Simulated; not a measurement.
# KBr (model cell, started as wurtzite): from the cell to its phonons, part 2 of 3

Aim: the vibrations of KBr (model cell, started as wurtzite), their spectra, and whether the structure is stable.

DFT LDA, scalar-relativistic, plane waves, PAW.

So far. Step 3 (Relaxation): Little changed from the start: no atom moved by 0.005 Å and no cell edge by 0.1 %. The relaxed cell has a = 5.423, c = 6.324 Å (conventional setting).

The structure was built from a prototype and need not be the compound's stable phase.

## 4. Relaxing to small forces for the phonons

Phonons need a cell at rest on their own settings, so the relaxation is repeated with tight tolerances on forces and stress, using the mesh and the filling of the phonon run that follows.

input.yaml

```yaml
crystal:
  lattice:
    - [5.4228655937, -3.0534e-06, 0.0]
    - [-2.7114301525, 4.6963408921, 0.0]
    - [0.0, 0.0, 6.323852003]
  atoms:
    - { symbol: K, position: [0.3333333333, 0.6666666667, -0.0625] }
    - { symbol: K, position: [0.6666666667, 0.3333333333, 0.4375] }
    - { symbol: Br, position: [0.3333333333, 0.6666666667, 0.4375] }
    - { symbol: Br, position: [0.6666666667, 0.3333333333, 0.9375] }
kpoints:
  mp_grid: { grid: [6, 6, 4] }
hamiltonian:
  xc: lda
scf:
  occupations: { method: fixed }
output:
  forces: true
  stress: true
  eigenvalues: true
relax:
  adjacent_minimum: "off"
  f_tol: 0.001
  max_steps: 60
  cell: { stress_tol: 0.01 }
```

Run with:

```console
> dft run input.yaml --threads 4 --pin off --max-ram 7168MiB --backend cpu --events-out ev --progress --plain --runs-dir out
```

Numbers of over 12 decimals in the logs are rounded to 6 here.

Log:

```text
[...]
Crystal: 4 atoms, lattice volume = 161.053 Å³
Basis set: ecut = 420 eV, 3099 PW (Γ)
Bands: 20, of which v1, the nominal top of the filled ones, is band 16 counted from 1 (15 counted from 0)
Symmetry: 24 space group operations
[...]
k-points: 21 of 144
[...]
--- Relaxed structure (2 steps of the walk, 2 accepted, 1 SCFs on fresh bases) ---
[...]
cell:  # Å, volume = 161.0549 Å³
    - [5.423328, -3.0536768116448465e-6, 0.0]
    - [-2.711662, 4.696742, 0.0]
    - [0.0, 0.0, 6.322829]
  atoms:
    - { symbol: K, position: [0.333333, 0.666667, -0.062500] }
    - { symbol: K, position: [0.666667, 0.333333, 0.437500] }
    - { symbol: Br, position: [0.333333, 0.666667, 0.437500] }
    - { symbol: Br, position: [0.666667, 0.333333, 0.937500] }
[key lines of the parts left out:]
SCF converged after 7 iterations
Free energy (F): -8386.956907 eV
Fermi energy:    0.072526 eV
P = ⅓ Tr σ = 0.0000 GPa (0.000 kbar)
```

Wall time 2.2 s (4 threads of Intel Xeon Platinum 8488C (Sapphire Rapids), shared host); peak memory 0.5 GiB.

Little changed from the start: no atom moved by 0.005 Å and no cell edge by 0.1 %.

Numbers from this step:

```
pressure : 3.49e-5 GPa
```

The forces vanish by symmetry and the pressure is 0.000 GPa, within the tolerances set. The cell now holds 40.26 Å³/atom. Within 0.01 Å the structure now has space group P6_3/mmc, not the P6_3mc of the start.

## 5. Linear response at the zone centre

The zone centre comes first: it holds the modes that light can see, as far as symmetry allows. The response to a homogeneous field gives the Born charges and the dielectric tensor, and its change with displacement the Raman tensors.

input.yaml

```yaml
crystal:
  lattice:
    - [5.4233284678, -3.0537e-06, 0.0]
    - [-2.7116615893, 4.696741753, 0.0]
    - [0.0, 0.0, 6.3228290856]
  atoms:
    - { symbol: K, position: [0.3333333333, 0.6666666667, -0.0625] }
    - { symbol: K, position: [0.6666666667, 0.3333333333, 0.4375] }
    - { symbol: Br, position: [0.3333333333, 0.6666666667, 0.4375] }
    - { symbol: Br, position: [0.6666666667, 0.3333333333, 0.9375] }
kpoints:
  mp_grid: { grid: [6, 6, 4] }
hamiltonian:
  xc: lda
scf:
  occupations: { method: fixed }
output:
  eigenvalues: true
phonons:
  method: dfpt
  dielectric: true
  rigid_motions: translations
  raman: true
```

Log:

```text
[...]
Crystal: 4 atoms, lattice volume = 161.055 Å³
Basis set: ecut = 420 eV, 3099 PW (Γ), exchange–correlation on 80×80×96 points (8 copies of the dense FFT grid, shifted against one another)
Bands: 20, of which v1, the nominal top of the filled ones, is band 16 counted from 1 (15 counted from 0)
Symmetry: 24 space group operations
k-points: 47 of 144 (irreducible under 2 space group operations, time reversal used)
[...]
SCF iter   1: F=—  HF=-8386.960944 eV  |F-HF|=—  |Δ(HF+E_count)|=         —  Δρ=4.27e-3  dr2=1.51e-2  ethr=1.77e-3  ⟨swp⟩=5.7  Hψ=4259  notcnv=0  defer=78
[...]
SCF iter   8: F=-8386.956906 eV  HF=-8386.956906 eV  |F-HF|=5.46e-12  |Δ(HF+E_count)|=  5.62e-10  Δρ=8.98e-8  dr2=1.78e-11  ethr=1.00e-12  ⟨swp⟩=11.4  Hψ=7049  notcnv=0
SCF 1 converged in 8 iterations: F = -8386.956906 eV  dr2 = 1.78e-11
[...]
DFPT response loops at Γ: preconditioner auto → none (the input reference at scf.mixing.eps_inf says where Resta's filter doesn't serve); β = 0.50; Broyden in place of MSR1
── the response to a field inside a basis, on 6×6×4 k-points: an SCF that follows is theirs, and a resumed run solves both again ──
Bands: 17, of which v1, the nominal top of the filled ones, is band 16 counted from 1 (15 counted from 0)
k-points: 24 of 144 (irreducible under 8 space group operations)
[...]
Eigensolver: Dense (24 Hₖ)
SCF iter   1: F=—  HF=-8386.954605 eV  |F-HF|=—  |Δ(HF+E_count)|=         —  Δρ=3.64e-5  dr2=4.74e-7  ethr=1.00e-1
[...]
SCF iter   4: F=-8386.954606 eV  HF=-8386.954606 eV  |F-HF|=4.73e-11  |Δ(HF+E_count)|=  5.11e-10  Δρ=2.10e-7  dr2=4.79e-11  ethr=2.65e-12
SCF 1 converged in 4 iterations: F = -8386.954606 eV  dr2 = 4.79e-11
[...]
SCF converged after 8 iterations
Free energy (F): -8386.956906 eV
[...]
Internal energy: -8386.956906 eV  (E = F + TS)
E sigma→0 (E₀):  -8386.956906 eV
Fermi energy:    0.072529 eV
[...]
--- Band table (eV; the first three rows and the last of 47) ---
  k-point 0: bands = [... 12 lower, -0.5323, -0.3184, -0.3184, 0.0725, 4.0665, 7.1589, 7.2365, 7.2365]
  k-point 1: bands = [... 12 lower, -0.5137, -0.3641, -0.3641, -0.2955, 4.5118, 6.5076, 7.5993, 7.5993]
  k-point 2: bands = [... 12 lower, -0.4523, -0.4523, -0.4523, -0.4523, 5.4282, 5.4282, 8.4127, 8.4127]
  k-point 46: bands = [... 12 lower, -0.5615, -0.3758, -0.2295, -0.2156, 5.8551, 6.2366, 6.9939, 7.6650]
--- Phonons (Γ-DFPT): 4 representative perturbations + reference, on 47 of 144 k-points (Σ response iterations 12) ---
  k mesh reduced under 2 symmetry operations, with k and −k counted as one. Each operation leaves every solved perturbation unchanged. A smaller set is not considered because the run solves the response to a homogeneous field
  ASR residual: 6.111e-5 → 0.000e0 eV/Å²; symmetrization residual: 3.714e-5 eV/Å²
  ASR residual per site (eV/Å²): 3.31e-5 3.31e-5 6.11e-5 6.11e-5
  Γ frequencies (cm⁻¹): 0.00 0.00 0.00 40.82 40.82 65.15 132.52 132.52 134.23 134.23 136.05 146.66
  ε∞ (high-frequency dielectric tensor):
        2.284252     0.000000     0.000000
        0.000000     2.284252     0.000000
        0.000000     0.000000     2.440441
  ε⁰ (static dielectric tensor: ions relaxed, cell fixed):
        3.570558     0.000000     0.000000
        0.000000     3.570558     0.000000
        0.000000     0.000000     4.062370
  ε⁰ − ε∞ (ionic part):
        1.286306     0.000000     0.000000
        0.000000     1.286306     0.000000
        0.000000     0.000000     1.621930
  softest optical mode at Γ: 40.82 cm⁻¹; the repairs (sum rule, projections) moved no ω² at Γ by more than (1.82 cm⁻¹)²
  Born effective charges Z* (e; rows j = field, columns β = displacement):
    site 0:
         0.98511    0.00000    0.00000
        -0.00000    0.98511    0.00000
         0.00000    0.00000    1.13569
    site 1:
         0.98511    0.00000    0.00000
        -0.00000    0.98511    0.00000
         0.00000    0.00000    1.13569
    site 2:
        -0.98511   -0.00000    0.00000
         0.00000   -0.98511    0.00000
         0.00000    0.00000   -1.13569
    site 3:
        -0.98511   -0.00000    0.00000
         0.00000   -0.98511    0.00000
         0.00000    0.00000   -1.13569
  Z* charge neutrality: 6.396e-4 e pre-enforcement
  solved inside a basis spanned on kpoints, on 6×6×4 k-points: ε∞ is read to err by 6.0e-3, Z* by 1.0e-2 e (field_mesh: kpoints solves on kpoints); Z* is corrected for what the basis lacks
  Raman tensors (in the event stream and the table raman_tensors.tsv): an entry may err by 1.1e-3 Å², one of the second-order susceptibility by 8.8e-21 pm/V (basis, points and sum rule); their sum over the sites missed zero by 4.441e-16 Å² ahead of its enforcement
  optical modes at Γ without the LO–TO term, one row a degenerate level:
      ω (cm⁻¹)  modes    IR ((D/Å)²/amu)  static Raman (Å⁴/amu)  depolarisation
         40.82      2             0.0000                 0.3126           0.750
         65.15      1             0.0000                 0.0000               —
        132.52      2             3.4113                 0.0000               —
        134.23      2             0.0000                 3.8125           0.750
        136.05      1             2.2669                 0.0000               —
        146.66      1             0.0000                 0.0000               —
  optical modes at Γ + LO–TO along q̂ = [1.0000, 0.0000, 0.0000]:
      ω (cm⁻¹)  modes    IR ((D/Å)²/amu)  static Raman (Å⁴/amu)  depolarisation
         40.82      2             0.0000                 0.3126           0.750
         65.15      1             0.0000                 0.0000               —
        132.52      1             1.7056                 0.0000               —
        134.23      2             0.0000                 3.8125           0.750
        136.05      1             2.2669                 0.0000               —
        146.66      1             0.0000                 0.0000               —
        165.68      1             1.7056                 0.0000               —
  optical modes at Γ + LO–TO along q̂ = [0.0000, 1.0000, 0.0000]:
      ω (cm⁻¹)  modes    IR ((D/Å)²/amu)  static Raman (Å⁴/amu)  depolarisation
         40.82      2             0.0000                 0.3126           0.750
         65.15      1             0.0000                 0.0000               —
        132.52      1             1.7056                 0.0000               —
        134.23      2             0.0000                 3.8125           0.750
        136.05      1             2.2669                 0.0000               —
        146.66      1             0.0000                 0.0000               —
        165.68      1             1.7056                 0.0000               —
  optical modes at Γ + LO–TO along q̂ = [0.0000, 0.0000, 1.0000]:
      ω (cm⁻¹)  modes    IR ((D/Å)²/amu)  static Raman (Å⁴/amu)  depolarisation
         40.82      2             0.0000                 0.3126           0.750
         65.15      1             0.0000                 0.0000               —
        132.52      2             3.4113                 0.0000               —
        134.23      2             0.0000                 3.8125           0.750
        146.66      1             0.0000                 0.0000               —
        175.53      1             2.2669                 0.0000               —
```

Wall time 67 s (4 threads); peak memory 1.5 GiB; 4.3 min of CPU time.

This step gave:

```
sum-rule residual before enforcement                    : 6.11e-5 eV/Å²
miss of the charge sum rule                             : 6.40e-4 e
estimated error of the dielectric tensor                : 0.006023
estimated error of the Born charges                     : 0.01018 e
point group                                             : 6/mmm
highest optical mode at the zone centre (no LO-TO term) : 146.7 cm⁻¹
lowest optical zone-centre mode                         : 40.82 cm⁻¹
mean high-frequency dielectric constant                 : 2.336
largest Born charge (third of the trace)                : 1.035 e
mean static dielectric constant                         : 3.735
top of the zone-centre spectrum with the field          : 175.5 cm⁻¹
```

Without the LO-TO term. Patterns of degenerate modes are one choice out of their space. The modes at Γ (shares of kinetic energy by element, %):

```tsv
mode	frequency (cm⁻¹)	symmetry	K %	Br %
1	0.0	acoustic	33	67
2	0.0	acoustic	33	67
3	0.0	acoustic	33	67
4	40.8	E2g	29	71
5	40.8	E2g	29	71
6	65.2	B1g	24	76
7	132.5	E1u	67	33
8	132.5	E1u	67	33
9	134.2	E2g	71	29
10	134.2	E2g	71	29
11	136.1	A2u	67	33
12	146.7	B1g	76	24
```

Displacements in mode 4 (40.8 cm⁻¹), the largest set to 1:
```
K1   0.00  0.91  0.00
K2   0.00 -0.91  0.00
Br3  0.00 -1.00  0.00
Br4  0.00  1.00  0.00
```

Displacements in mode 12 (146.7 cm⁻¹), the largest set to 1:
```
K1   0.00  0.00  1.00
K2   0.00  0.00 -1.00
Br3  0.00  0.00 -0.39
Br4  0.00  0.00  0.39
```

Optical modes at the zone centre, without and with the macroscopic field of the longitudinal modes; each column is sorted by frequency, so a row need not hold one and the same mode. Modes with and without the field, by row:

```tsv
rank among optical modes	no field (cm⁻¹)	q along (1, 0, 0) (cm⁻¹)	q along (0, 0, 1) (cm⁻¹)
1	40.8	40.8	40.8
2	40.8	40.8	40.8
3	65.2	65.2	65.2
4	132.5	132.5	132.5
5	132.5	134.2	132.5
6	134.2	134.2	134.2
7	134.2	136.1	134.2
8	136.1	146.7	146.7
9	146.7	165.7	175.5
```

Born charge (rows field, columns displacement) (e), principal values of the symmetric part by kind of site:

```tsv
atom	atoms with these values	low	middle	high	mean
K1	2	0.99	0.99	1.14	1.04
Br3	2	-1.14	-0.99	-0.99	-1.04
```

In full for K1:

```
0.99 0.00 0.00
0.00 0.99 0.00
0.00 0.00 1.14
```

High-frequency dielectric tensor:

```
2.28 0.00 0.00
0.00 2.28 0.00
0.00 0.00 2.44
```

Static dielectric tensor (ions relaxed, fixed cell):

```
3.57 0.00 0.00
0.00 3.57 0.00
0.00 0.00 4.06
```

Transverse modes. Lines of the infrared spectrum (strongest = 100):

```tsv
position (cm⁻¹)	label	relative intensity
41	E2g	0.0
65	B1g	0.0
132	E1u	100
134	E2g	0.0
136	A2u	66
147	B1g	0.0
```

Activity x (w_L - w)^4 (n + 1)/w, 532 nm, 300 K; modes without the macroscopic field alone. Lines of the Raman spectrum (strongest = 100):

```tsv
position (cm⁻¹)	label	relative intensity
41	E2g	73
65	B1g	0.0
132	E1u	0.0
134	E2g	100
136	A2u	0.0
147	B1g	0.0
```

Before it was imposed, the acoustic sum rule was missed by 6.1e-5 eV/Å² and the charge sum rule by 6.4e-4 e. Small misses are needed for a sound result but don't prove that mesh and cutoff are converged. The lowest optical mode is real, 40.8 cm⁻¹.

(Part 2 of 3 ends here.)

[Logs are printed without paths, hosts, clocks, repeated set-up lines and the standing remarks that a program may print on its own settings, such as how far it seeks lower states.]

[Hosts, paths, dates, database ids (printed as entryN), source tags and the programs' standing remarks are cut or masked in the printed files.]
